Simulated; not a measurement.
# Si_Ga (−1) in a 54-atom cell of GaN (F-43m), part 2 of 2

Wanted: the geometry of Si_Ga at charge −1 in GaN (F-43m), and the states that it brings. We take a cell of 54 host atoms with 1 Ga taken out and 1 Si put in.

Plane-wave PAW DFT, r2SCAN; relaxation and single points of a defect supercell at fixed charge in a uniform background.

So far: Set-up; Geometry, r2SCAN.

## 3. Levels and charges at this geometry

Level of this step: plane-wave PAW DFT, r2SCAN; single point of a charged defect supercell on the structure relaxed with r2SCAN; PAW set soft_1.

This run also reports how far each state near the gap is spread.

qm1.point/input.yaml

```yaml
crystal:
  checkpoint: "../qm1.relax.run"
  host: checkpoint
total_charge: -1
basis:
  ecutwfc: 500
  xc_grid: 2
hamiltonian:
  xc: r2scan
  pseudopotentials: { kind: paw, paw: { folder: soft_1 } }
kpoints:
  mp_grid: { grid: [2, 2, 2], shift: [0.5, 0.5, 0.5] }
scf:
  occupations: { method: fixed }
  max_iter: 60
output:
  forces: true
  eigenvalues: true
  charged_corrections:
    epsilon: 6.0
    static_epsilon: 10.56
    defect_position: [0.333333, 0.666667, 0.666667]
  eigenstates: { localisation: true }
  populations: true
  band_densities: [{ bands: [v1, v1] }, { bands: [c1, c1] }]
  write_density: true
  write_potential: true
  volumetric_format: npy
checkpoint:
  read: "../qm1.relax.run"
  write: "../qm1.point.run"
  compress: false
  write_wavefunctions: false
  write_every: 100000
```

Command:

```bash
$ dft run input.yaml --threads 4 --pin off --max-ram 15073MiB --backend cpu --events-out ev --progress --plain --runs-dir out
```

Numbers of over 12 decimals in the logs are rounded to 6 here.

Output:

```text
[...]
Warning: the atoms were moved onto the symmetric positions of the space group found under crystal.symmetry.tolerance 1.0e-5 (fractional; [...]
Warning: checkpoint.read: the run can stay near the saved state's solution: 46 site(s) moved relative to the saved geometry (max |Δs| = 6.475e-6 fractional); [...]
crystal.checkpoint: the structure is that of <dir>, a `relax` run, at its step 6: its result, under r2scan at a charge of -1 e; 54 atoms read, 0 with a starting moment; crystal.structure_sha256 for this input is
[...]
Crystal: 54 atoms, lattice volume = 614.353 Å³
Basis set: ecut = 500 eV, 15593 PW (Γ), exchange–correlation on 144×144×144 points (8 copies of the dense FFT grid, shifted against one another)
Bands: 293, of which v1, the nominal top of the filled ones, is band 239 counted from 1 (238 counted from 0)
Symmetry: 2 space group operations
[...]
k-points: 3 of 8 (time reversal used)
[...]
SCF iter   1: F=—  HF=-109597.463493 eV  |F-HF|=—  |Δ(HF+E_count)|=         —  Δρ=1.82e-6  dr2=1.49e-8  dr2_τ=5.19e-7  ethr=9.75e-8  ⟨swp⟩=4.0  Hψ=5124  notcnv=0  defer=155
eigensolver tolerance schedule: the retry pair's looser diagonalisation over-reported the residual by 31263.93 of it (diagonalisation noise at 57.30 of the residual, at the tolerance the schedule requests for it); [...]
[...]
SCF iter   2: F=—  HF=-109597.463268 eV  |F-HF|=—  |Δ(HF+E_count)|=   2.26e-4  Δρ=1.15e-6  dr2=6.37e-9  dr2_τ=1.87e-10  ethr=3.12e-12  ⟨swp⟩=15.7  Hψ=7460  notcnv=0
SCF iter   3: F=-109597.463268 eV  HF=-109597.463268 eV  |F-HF|=7.71e-10  |Δ(HF+E_count)|=   2.59e-9  Δρ=4.84e-7  dr2=1.28e-9  dr2_τ=7.32e-11  ethr=1.33e-12  ⟨swp⟩=5.0  Hψ=4572  notcnv=0
SCF 1 converged in 3 iterations: F = -109597.463268 eV  dr2 = 1.28e-9
[...]
SCF converged after 3 iterations
Free energy (F): -109597.463268 eV
[...]
Internal energy: -109597.463268 eV  (E = F + TS)
E sigma→0 (E₀):  -109597.463268 eV
Fermi energy:    13.127443 eV
[...]
--- Forces (eV/Å), atoms counted from 1 ---
  atom   1  Ga     0.00021431     0.00028869     0.00003367
  atom   2  N     -0.00013508     0.00026491    -0.00000747
  [... 15 atoms left out ...]
  atom  18  N     -0.00132371     0.00031374     0.00300842
  [... 6 atoms left out ...]
  atom  25  Ga     0.00047631     0.00240254    -0.00203467
  [... 3 atoms left out ...]
  atom  29  Ga    -0.00175861    -0.00014975    -0.00151244
  atom  30  N      0.00031374    -0.00132371     0.00300842
  atom  31  Ga     0.00062688     0.00062688    -0.00057856
  [... 2 atoms left out ...]
  atom  34  N     -0.00008822    -0.00008822     0.00176962
  atom  35  Si     0.00074070     0.00074070    -0.00260381
  atom  36  N     -0.00061247    -0.00061247     0.00215154
  [... 10 atoms left out ...]
  atom  47  Ga    -0.00058190     0.00071745    -0.00041084
  [... 5 atoms left out ...]
  atom  53  Ga     0.00013041    -0.00091157    -0.00072885
  [... 1 atom left out ...]
  max |Σ_I F_I| component: 2.72e-3 eV/Å
--- Charged-cell corrections in eV (Makov–Payne, q = -1.000 e, ε = 6.000 of the electrons, 10.560 with the ions) ---
[...]
E_corr1          = +0.407697  (monopole, q²α_M/2εL)
  F Makov-Payne    = n/a  (the rows are of the electrons' constant alone; dft place-levels tells what screens the charge)
[...]
--- Band table (eV) ---
[...]
[... further k-points left out ...]
--- Löwdin populations: 54 sites ---
  site symbol       q [e]
     0     Ga     12.1946
     1      N      5.8204
  [... 15 atoms left out ...]
    17      N      5.8332
  [... 6 atoms left out ...]
    24     Ga     12.2060
  [... 3 atoms left out ...]
    28     Ga     12.2082
    29      N      5.8332
    30     Ga     12.2066
  [... 2 atoms left out ...]
    33      N      5.8332
    34     Si      2.6514
    35      N      5.8334
  [... 10 atoms left out ...]
    46     Ga     12.2060
  [... 5 atoms left out ...]
    52     Ga     12.2066
  [... 1 atom left out ...]
  spilling = 0.001932 (of n_electrons = 478.000000)
--- Band densities, each state counted as filled ---
  window                                       electrons  max residual (eV)  cut levels
  bands: [v1, v1]                               2.000000             1.9e-9           0
  bands: [c1, c1]                               2.000000             5.4e-5           0
```

Elapsed: 67 s, on 4 threads of Arm Neoverse V1, shared host; peak memory 3.4 GiB.

Reading the cycles: dr2 is the Hartree energy of the density residual (eV), the measure of convergence; HF is the Harris–Foulkes estimate of the energy, which meets the free energy F at convergence.

States next to the filling edge at the first k-point, on the run's own zero (eigenstates.tsv). The participation number counts the atoms that a state is spread over, of 54; bands count from 0.

```csv
spin,band,energy (eV),occupation,participation,largest share on,share
both,233,8.621,2.00,31.3,N22,0.05
both,234,8.816,2.00,34.4,N42,0.05
both,235,8.816,2.00,34.4,N38,0.05
both,236,9.274,2.00,31.6,N40,0.05
both,237,9.274,2.00,31.6,N2,0.05
both,238,12.118,2.00,52.9,N20,0.02
both,239,13.743,0.00,46.3,Si35,0.04
both,240,13.806,0.00,45.7,Si35,0.04
both,241,13.806,0.00,45.7,Si35,0.04
both,242,13.972,0.00,52.2,Ga23,0.03
both,243,14.360,0.00,45.8,N36,0.04
```

Under r2SCAN at the first k-point of a 2×2×2 shifted mesh, the highest filled state is spread over 53 of 54 atoms, and the lowest empty one, 1.62 eV above it, is spread over 46 of 54 atoms.

Valence electrons by atom (Löwdin), nearest atoms first, with the excess over far atoms of the same element, which can also hold differences between inequivalent host sites (the log counts sites from 0):

| atom | distance from the centre (Å) | electrons | excess |
| --- | --- | --- | --- |
| Si35 | 0.01 | 2.651 | - |
| N30 | 1.78 | 5.833 | 0.015 |
| N36 | 1.78 | 5.833 | 0.015 |
| N34 | 1.78 | 5.833 | 0.015 |
| N18 | 1.79 | 5.833 | 0.015 |
| Ga47 | 3.17 | 12.206 | 0.008 |
| Ga25 | 3.17 | 12.206 | 0.008 |
| Ga53 | 3.17 | 12.207 | 0.009 |

Smooth density of the highest filled band in the ac plane at fractional y = 0.667, through the centre, with atoms of Ga and Si within 0.45 Å of it.

Ten even steps from '0' (-1.51 × 1e-2 Å⁻³) to '9' (1.04 × 1e-2 Å⁻³), each cell a mean:
```
257766676258876776357777786
777776677778887777667777888
666666666666778876666677887
666666776666667876667667887
668976777679866787669866787
767997777768976788767986788
766677777766776676766776676
066666676677666672067666672
257766677677766676257766776
777776677777776677777777777
666666666666667666666677776
666666666677766666666666776
668866676679976676668866777
667876677667976677667876677
666666676766666676666666666
166666662067666672066666663
357766776358877786357766676
667777777778888888777777777
666677776666778877666667776
666666776666667776667666776
667866777679866777668976777
667876677668986677667986677
666676676766676666666676676
066666662067666663166666772
```
Columns run along a (9.5 Å), rows up along c (9.5 Å). Atoms in or near the plane, at fractional coordinates: Ga at (0.00, 0.00), Ga at (0.00, 0.33), Ga at (0.00, 0.67), Ga at (0.33, 0.00), Ga at (0.33, 0.33), Si at (0.33, 0.67), Ga at (0.67, 0.00), Ga at (0.67, 0.33), Ga at (0.67, 0.67).

Smooth density of the lowest empty band in the ac plane at fractional y = 0.667, through the centre, with atoms of Ga and Si within 0.45 Å of it.

Ten steps, logarithmic in the rise over the least value, from '0' (0.06 × 1e-2 Å⁻³) to '9' (2.41 × 1e-2 Å⁻³), each cell a mean:
```
664345445766777765654567776
765455554456777776544677788
653356665324678877533567777
642246776434467877510356777
555546777545656777534435777
645544677644654676535633676
541335666654441455422442565
752257886456653357852344556
763467999667765545763455555
442467899867776654344566665
531356788865676654324566666
542345677653555554323566665
444334555434543444322345665
323431223115640343123213444
300343246534544565413432344
842445457755556776763455547
754556655656777786664566665
444566665566777787653566776
533566665445677777641456666
531456665432456776532455666
542355655445435666434554555
333234443235522454312442234
511221246412321344310232456
751233247854545557843455666
```
Columns run along a (9.5 Å), rows up along c (9.5 Å). Atoms in or near the plane, at fractional coordinates: Ga at (0.00, 0.00), Ga at (0.00, 0.33), Ga at (0.00, 0.67), Ga at (0.33, 0.00), Ga at (0.33, 0.33), Si at (0.33, 0.67), Ga at (0.67, 0.00), Ga at (0.67, 0.33), Ga at (0.67, 0.67).

Electrostatic potential energy in the ac plane at fractional y = 0.667, through the centre, with atoms of Ga and Si within 0.45 Å of it. With pseudopotentials it is smooth inside the atoms' cores, unlike the true potential.

Ten even steps from '_' (-7 eV) to '@' (50 eV), each cell a mean:
```
@@%%--..----::::**@@%%::..----::..**@@%%--..----::..**
----::..::----::..----....::----::..----::..------::..
::....::--------::::....::--------::::....::--------::
--::::::------------::::--------------::::::----------
----..__::::::::::::..__..----::::::--::....::--::::::
..::::____::..____....____::::........::..__::::......
++::::::....__________....::::..==##++::::::::::..==##
@@**..::--::..____..____::--::..==@@@@**..::--::..==@@
@@%%--..----::__________..----::::**@@%%::..----::..**
--==::..::----::________..::----::..--==::..------::..
::....::--------::......::--------::::....::--------::
--::::::------------::..::------------::::::----------
--::....::--::::::--::____::--::::::--::....::--::::::
..::..__::::........::..__::::........::..__::::......
++::::::::::..==##++::::::--::..==##++::::::::::..==##
@@**..::--::..==@@@@**..::--::..==@@@@**..::--::..==@@
@@%%::..----::::**@@%%::..----::..**@@%%--..----::..**
----::..------::..----....::----::..----::..------::..
::....::--------::::....::--------::::....::--------::
--::::::------------::::::------------::::::----------
--::....::--::::::--::....::--::::::--::....::--::::::
..::..__::::........::..__::::........::..__::::......
++::::::::::..==##++::::::::::..==##++::::::::::..==##
@@**::::--::..==@@@@**..::--::..==@@@@**..::--::..==@@
```
Columns run along a (9.5 Å; values clipped at the 3rd and 97th percentile), rows up along c (9.5 Å). Atoms in or near the plane, at fractional coordinates: Ga at (0.00, 0.00), Ga at (0.00, 0.33), Ga at (0.00, 0.67), Ga at (0.33, 0.00), Ga at (0.33, 0.33), Si at (0.33, 0.67), Ga at (0.67, 0.00), Ga at (0.67, 0.33), Ga at (0.67, 0.67).

## 4. Outcome

```yaml
charge: −1
total_moment: none, the run has no spin polarisation
energy_gained_in_the_first_finished_relaxation_of_this_state_as_set_up: 2.40 eV, from the randomly displaced start
largest_displacement_from_the_ideal_sites: 0.17 Å
neighbours_of_si35: N 1.78, N 1.78, N 1.78, N 1.78, Ga 3.18, Ga 3.18, Ga 3.18, Ga 3.18, Ga 3.18, Ga 3.18, Ga 3.18, Ga 3.18, Ga 3.18, Ga 3.18 Å
move_of_si35_off_its_site: 0.00 Å
highest_filled_state_at_the_first_k_point: spread over 53 of 54 atoms
lowest_empty_state_at_the_first_k_point: 1.62 eV above it, spread over 46 of 54 atoms
```

In words: At charge −1 the cell relaxes by 2.40 eV from its start (a figure that depends in part on that start) in its first finished relaxation; after the last one (r2SCAN) atoms stand up to 0.17 Å from the ideal sites; at the first k-point the highest filled state is spread over 53 of 54 atoms and the lowest empty one lies 1.62 eV above it. The energy fell by 2.405 eV from the randomly displaced start; against the sites as typed, N34 ends farthest off, by 0.17 Å, once the mean shift is taken out. What this leaves open: r2SCAN makes the gap too small and tends to spread out bound carriers.

[Logs are printed without paths, hosts, clocks, repeated set-up lines and the standing remarks that a program may print on its own settings, such as how far it seeks lower states.]

[Hosts, paths, dates, database ids (printed as entryN), source tags and the programs' standing remarks are cut or masked in the printed files.]

[A defect's name tells the site on which it was built; relaxed atoms can leave that site.]

[For some hosts the program warned that the k-mesh of the response run may be too coarse for force constants and the static dielectric constant; such warnings are not shown here.]
